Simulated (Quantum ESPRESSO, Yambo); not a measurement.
# A GW chain in Yambo: CdI2 (1T monolayer), part 3 of 3

How does a plane-wave GW calculation on CdI2 (1T monolayer) run from the first input to the gap?

Quantum ESPRESSO 7.5 and Yambo 5.3.0; PBE and many-body steps on it, plane waves. Known limits of the many-body steps: not at the basis limit; no spin-orbit coupling.

So far. Step 4 (Bands along the symmetry lines): The gap is 2.488 eV, −0.045 eV from the run before at this level. Step 5 (Empty states on the mesh, 6×6×1 mesh, 120 bands): On this mesh the gap is 2.498 eV.

## (7) Screening and self-energy, 6×6×1 mesh, 120 bands, screening to 74.8 eV

Now the one-shot GW correction: screening in the RPA, then the self-energy of the levels asked for.

This step: G0W0 on PBE, plane waves, norm-conserving pseudopotentials.

File gw1.in:

```
HF_and_locXC
gw0
dyson
ppa
em1d
rim_cut
rim_w
RandQpts= 3000000
RandGvec= 100 RL
CUTGeo= "slab z"
RandGvecW= 9 RL
EXXRLvcs= 94 Ry
VXCRLvcs= 376 Ry
Chimod= "HARTREE"
% BndsRnXp
 1 | 120 |
%
NGsBlkXp= 5.5 Ry
% LongDrXp
 1 | 1 | 0 |
%
% GbndRnge
 1 | 120 |
%
DysSolver= "n"
ExtendOut
PPAPntXp= 27.21138 eV
% QPkrange
 2 | 2 | 34 | 37 |
 4 | 4 | 34 | 37 |
 1 | 1 | 34 | 37 |
%
```

The run is started by

```bash
> OMP_NUM_THREADS=2 mpirun -n 4 yambo -F gw1.in -J gw1 -C gw1 > gw1.log
```

What it wrote:

```text
 Yambo, version 5.3.0

 [02] CORE Variables Setup
 =========================

  [... cell, symmetries and grids as in the set-up ...]

  [02.05] Energies & Occupations
  ==============================

  [X] === General ===
  [X] Electronic Temperature                        :  0.000000  0.000000 [eV K]
  [X] Bosonic    Temperature                        :  0.000000  0.000000 [eV K]
  [X] Finite Temperature mode                       : no
  [X] El. density                                   :  0.26886E+24 [cm-3]
  [X] Fermi Level                                   : -0.912877 [eV]

  [X] === Gaps and Widths ===
  [X] Conduction Band Min                           :  2.498020 [eV]
  [X] Valence Band Max                              :  0.000000 [eV]
  [X] Filled Bands                                  :   35
  [X] Empty Bands                                   :   36  120
  [X] Direct Gap                                    :  2.655910 [eV]
  [X] Direct Gap localized at k                     :   4
  [X] Indirect Gap                                  :  2.498020 [eV]
  [X] Indirect Gap between kpts                     :   2   4
  [X] Last valence band width                       :  0.475742 [eV]
  [X] 1st conduction band width                     :  0.787031 [eV]

 [03] Transferred momenta grid and indexing
 ==========================================

 IBZ Q-points                                      :   7
 BZ  Q-points                                      :   36

 K/Q-points units:
 rlu = crystal or reduced units; cc = cartesian coordinates; iku = interal k-units

 Q [1]          [rlu]:  0.000000  0.000000  0.000000
 Q [2]          [rlu]:  0.45810E-17  0.16667       0.0000
 Q [3]          [rlu]:  0.91620E-17  0.33333       0.0000
 Q [4]          [rlu]: -0.13743E-16 -0.50000       0.0000
 Q [5]          [rlu]:  0.166667  0.166667  0.000000
 Q [6]          [rlu]:  0.166667  0.333333  0.000000
 Q [7]          [rlu]:  0.333333  0.333333  0.000000

 [04] Coloumb potential Random Integration (RIM)
 ===============================================

 Performing RIM of v_slab

  [04.01] RIM initialization
  ==========================

  * Diagonal components only detected *

  8 x (sBL volume)        :  0.031374 [a.u.]
  sBZ random points       :  3000000
  Points outside the sBZ  :  24001124
  RL volume               :  0.141181 [a.u.]
  Integrated volume       :  0.141175 [a.u.]

  [04.02] RIM integrals
  =====================

  Gamma point sphere radius             :  0.034661 [a.u.]
  Points outside the sphere             :  2398760
  [Int_sBZ(q=0) 1/q^2]*(Vol_sBZ)^(-1/3) =:  7.453220
                                 should be <:  7.795600

  Summary of Coulomb integrals for non-metallic bands |Q|[au] RIM/Bare

  Q [1] 0.100000E-4 0.956080 * Q [2] 0.147619 0.982145
  Q [5] 0.255683 1.020047 * Q [3] 0.295237 1.020658
  Q [6] 0.390562 1.016900 * Q [4] 0.442856 1.014013
  Q [7] 0.511366 1.011279
  Non-periodic chartesian directions : none
  Optical renormalization            :  30.23562 [au]
  Polarizability dimension           : length

 [05] Coloumb potential CutOffslab
 =================================

 Cut directionsZ
 Slab Cutoff:Z
 Symmetry test passed : yes

 [06] Dipoles
 ============

  [06.01] Setup: observables and procedures
  =========================================

  [WARNING] [x,Vnl] slows the Dipoles computation. To neglect it rename the ns.kb_pp file

 [07] Dynamic Dielectric Matrix (PPA)
 ====================================

 [WR./gw1//ndb.pp]---------------------------------------------------------------
  Brillouin Zone Q/K grids (IBZ/BZ)                :    7   36    7   36
  RL vectors                                       :  31135 [WF]
  Coulomb cutoff potential                         : slab z
  Electronic Temperature                           :  0.000000 [K]
  Bosonic    Temperature                           :  0.000000 [K]
  PPA    diel. fun.  energies                      : Perdew, Burke & Ernzerhof(X)+Perdew, Burke & Ernzerhof(C)
  wavefunctions                                    : Perdew, Burke & Ernzerhof(X)+Perdew, Burke & Ernzerhof(C)
  Global Gauge                                     : length
  X matrix size                                    :   461
  X band range                                     :    1  120
  X e/h energy range                               : -1.000000 -1.000000 [eV]
  X Time ordering                                  : R
  X Hxc Kernel                                     : HARTREE
  X Drude frequency                                :  0.000000  0.000000
  X poles                                          :  100.0000 [o/o]
  RL vectors in the sum                            :  31135
  [r,Vnl] included                                 : yes
  Field direction                                  :  0.707107E-5  0.707107E-5   0.00000
  BZ energy Double Grid                            : no
  BZ energy DbGd points                            : 0
  BZ Q point size factor                           : -1.000000
  X Optical Averaged directions                    : none

 [08] Local Exchange-Correlation + Non-Local Fock
 ================================================

 [VXC] Plane waves :  216241
 [EXS] Plane waves :  27117

 QP @ state[ 1 ] K range:  1  2
 QP @ state[ 1 ] b range:   34   37
 QP @ state[ 2 ] K range:   4   4
 QP @ state[ 2 ] b range:   34   37

 [xc] Functional : Perdew, Burke & Ernzerhof(X)+Perdew, Burke & Ernzerhof(C)
 [xc] LIBXC used to calculate xc functional
  PP Number of Atomic Species                      :  2
  NLCC RL compoments                               :  216241
  PP Number of Atomic Species                      :  2
  NLCC RL compoments                               :  216241

 [xc] E_xc :  -58.98861 [Ha]
      E_xc :  -117.9772 [Ry]

  Local XC kind (lXC) : Perdew, Burke & Ernzerhof(X)+Perdew, Burke & Ernzerhof(C)
  Non-Local XC kind (nlXC) : Hartree-Fock

  Corrections @ K [1] :  [eV]
 <34|nlXC|34> = -17.18864  0.96739E-17 <34|lXC|34> = -14.49039 -0.42952E-31
 <35|nlXC|35> = -17.18865 -0.92288E-17 <35|lXC|35> = -14.49039 -0.18882E-15
 <36|nlXC|36> = -8.055705  0.77976E-18 <36|lXC|36> = -11.73741  0.35974E-26
 <37|nlXC|37> = -5.233295  0.25294E-18 <37|lXC|37> = -9.068754 -0.18882E-15

  Corrections @ K [2] :  [eV]
 <34|nlXC|34> = -16.11546  0.96009E-17 <34|lXC|34> = -13.10821 -0.21119E-30
 <35|nlXC|35> = -17.01244  0.11331E-17 <35|lXC|35> = -14.32305  0.18882E-15
 <36|nlXC|36> = -8.868118 -0.17942E-17 <36|lXC|36> = -12.83022 -0.94408E-16
 <37|nlXC|37> = -4.850250  0.16351E-17 <37|lXC|37> = -8.647999 -0.31105E-25

  Corrections @ K [4] :  [eV]
 <34|nlXC|34> = -16.76909  0.17144E-17 <34|lXC|34> = -13.76430 -0.47204E-16
 <35|nlXC|35> = -17.01330  0.12032E-16 <35|lXC|35> = -14.21546 -0.14161E-15
 <36|nlXC|36> = -8.019920 -0.18136E-17 <36|lXC|36> = -11.76287 -0.94408E-16
 <37|nlXC|37> = -5.124390 -0.64421E-19 <37|lXC|37> = -8.999254  0.94408E-16

 [09] Dyson equation: Newton solver
 ==================================

  [09.01] RIM-W interpolation
  ===========================

  [WARNING] RIM-W works only for 2D semiconductors with slab cutoff
  Found compatible q grid: 2D
  q_min[ 1 ]:  0.16667      0.21902E-11   0.0000     [rlu]
   0.166667  0.083333  0.000000 [iku]
  q_min[ 2 ]:  0.45810E-17  0.16667       0.0000     [rlu]
   0.45810E-17  0.16667       0.0000     [iku]
  G-vectors :   9
  G-vectors loaded:   61
  Number of interpolated frequencies:  2

  Evaluating coefficients q = 0
  Evaluating coefficients q = 0

  [09.02] RIM-W integrals
  =======================

  8 x (sBL volume)        :  0.031374 [a.u.]
  sBZ random points       :  3000000
  Points outside the sBZ  :  24001124
  RL volume               :  0.141181 [a.u.]
  Integrated volume       :  0.141175 [a.u.]

  [09.03] RIM integrals
  =====================

  Comparison between head Wc = W - v averages: < Wc > [au] RIM-W/RIM

   < -Wc [Q = 1] > 0.197287E-1 0.156489E-4 * < -Wc [Q = 2] > 0.004328 0.004193
   < -Wc [Q = 3] > 0.895072E-3 0.881587E-3 * < -Wc [Q = 4] > 0.319296E-3 0.316123E-3
   < -Wc [Q = 5] > 0.001274 0.001253 * < -Wc [Q = 6] > 0.448492E-3 0.444470E-3
   < -Wc [Q = 7] > 0.223564E-3 0.222577E-3

  Comparison between head Wc = W - v averages: < Wc > [au] RIM-W/RIM

   < -Wc [G = 1,G`=0] > 0.197287E-1 0.156489E-4 * < -Wc [G = 2,G`=0] >-0.001274 0.000000
   < -Wc [G = 3,G`=0] >-0.001274 0.000000 * < -Wc [G = 4,G`=0] >-0.238604E-4  0.00000
   < -Wc [G = 5,G`=0] >-0.238533E-4  0.00000 * < -Wc [G = 6,G`=0] > 0.114220E-3  0.00000
   < -Wc [G = 7,G`=0] > 0.114213E-3  0.00000 * < -Wc [G = 8,G`=0] >-0.153658E-4  0.00000
   < -Wc [G = 9,G`=0] >-0.153654E-4  0.00000

 [10] G0W0 (W PPA)
 =================

 [  GW  ] Bands range     :    1  120
 [GW/PPA] G damping       :  0.100000 [eV]

 QP @ state[ 1 ] K range:  1  2
 QP @ state[ 1 ] b range:   34   37
 QP @ state[ 2 ] K range:   4   4
 QP @ state[ 2 ] b range:   34   37

  Sc/G bands                                       :    1  120
  Sc/G damping                                     :  0.100000 ev
  Sc bands terminator                              : no
  Sx RL components                                 :  27117

  QP @ state[ 1 ] K range                          :  1  2
  QP @ state[ 1 ] b range                          :   34   37
  QP @ state[ 2 ] K range                          :   4   4
  QP @ state[ 2 ] b range                          :   34   37
  GF energies kind                                 : Perdew, Burke & Ernzerhof(X)+Perdew, Burke & Ernzerhof(C)
  GF WF`s kind                                     : Perdew, Burke & Ernzerhof(X)+Perdew, Burke & Ernzerhof(C)
  Xs energies kind                                 : Perdew, Burke & Ernzerhof(X)+Perdew, Burke & Ernzerhof(C)
  Xs WF`s kind                                     : Perdew, Burke & Ernzerhof(X)+Perdew, Burke & Ernzerhof(C)

 [14] Game Over & Game summary
```

Numbers from this step:

```yaml
g0w0_gap_on_the_points_computed: 4.526 eV
starting_gap_on_the_mesh: 2.498 eV
k_of_the_valence_top: 0, 0.1667, 0
k_of_the_conduction_bottom: 0, -0.5, 0
least_direct_g0w0_gap_on_the_computed_points: 4.734 eV
z_at_the_valence_top: 0.7982
z_at_the_conduction_bottom: 0.8197
```

The gap on the mesh goes from 2.50 eV to 4.53 eV, a correction of +2.03 eV. The start differs from the 2.53 eV found before because the two sample other k points.

Limits: finite bands, cutoff and mesh; no spin-orbit coupling. v1 is the top filled band, c1 the lowest empty one. The levels before and after the correction (eV, zero at the valence-band top of each column):

```
           conduction bottom  valence top
Kohn-Sham               2.50         0.00
     G0W0               4.53         0.00
```

|  | level | energy (eV) |
| --- | --- | --- |
| Kohn-Sham | (0 0.167 0) v2 | -0.556 |
| Kohn-Sham | (0 0.167 0) v1 | 0.000 |
| Kohn-Sham | (0 0.167 0) c1 | 3.243 |
| Kohn-Sham | (0 0.167 0) c2 | 5.158 |
| Kohn-Sham | (0 -0.5 0) v2 | -0.360 |
| Kohn-Sham | (0 -0.5 0) v1 | -0.158 |
| Kohn-Sham | (0 -0.5 0) c1 | 2.498 |
| Kohn-Sham | (0 -0.5 0) c2 | 5.194 |
| G0W0 | (0 0.167 0) v2 | -0.745 |
| G0W0 | (0 0.167 0) v1 | 0.000 |
| G0W0 | (0 0.167 0) c1 | 5.410 |
| G0W0 | (0 0.167 0) c2 | 6.837 |
| G0W0 | (0 -0.5 0) v2 | -0.524 |
| G0W0 | (0 -0.5 0) v1 | -0.209 |
| G0W0 | (0 -0.5 0) c1 | 4.526 |
| G0W0 | (0 -0.5 0) c2 | 6.904 |

## (8) Where the time went

Times are wall times on the hardware named with each run, good to a factor of about two.

```
                           step     time  memory (GiB)
                     relaxation  3.3 min           2.3
                   ground state     50 s           2.2
bands along the symmetry lines     21 s           1.8
       empty states on the mesh     45 s           1.7
```

## (9) Results

```json
{
 "PBE gap": "2.49 eV, indirect",
 "G0W0 gap on the mesh": "4.53 eV",
 "GW settings": "6×6×1 mesh, 120 bands, screening to 74.8 eV, Godby-Needs plasmon pole",
 "known limits": "not at the basis limit; no spin-orbit coupling"
}
```

In words: G0W0 moves the gap on the mesh from 2.50 eV to 4.53 eV (+2.03 eV), with Z of 0.80 and 0.82 at the edges. Only 3 of the mesh's irreducible points were corrected, so a valley elsewhere could overtake. Bands and cutoff are finite, so the gap is not at the basis limit. The miss can reach some tenths of an eV and take either sign; the mesh is an error of its own. In the G0W0 run levels were corrected at 3 k points alone, so a gap called «on the mesh» is the least over those, and an edge elsewhere would be missed. The many-body steps are scalar-relativistic: spin-orbit coupling is not in them.

[Paths, hosts, dates, memory and timing lines, banners, echoed tables and standing remarks are left out of the program output.]

[Logs are printed without paths, hosts, clocks, repeated set-up lines and the standing remarks that a program may print on its own settings, such as how far it seeks lower states.]

[Runs of the session that timed out or met a known fault of the program may be left out.]

[Hosts, paths, dates, database ids (printed as entryN), source tags and the programs' standing remarks are cut or masked in the printed files.]
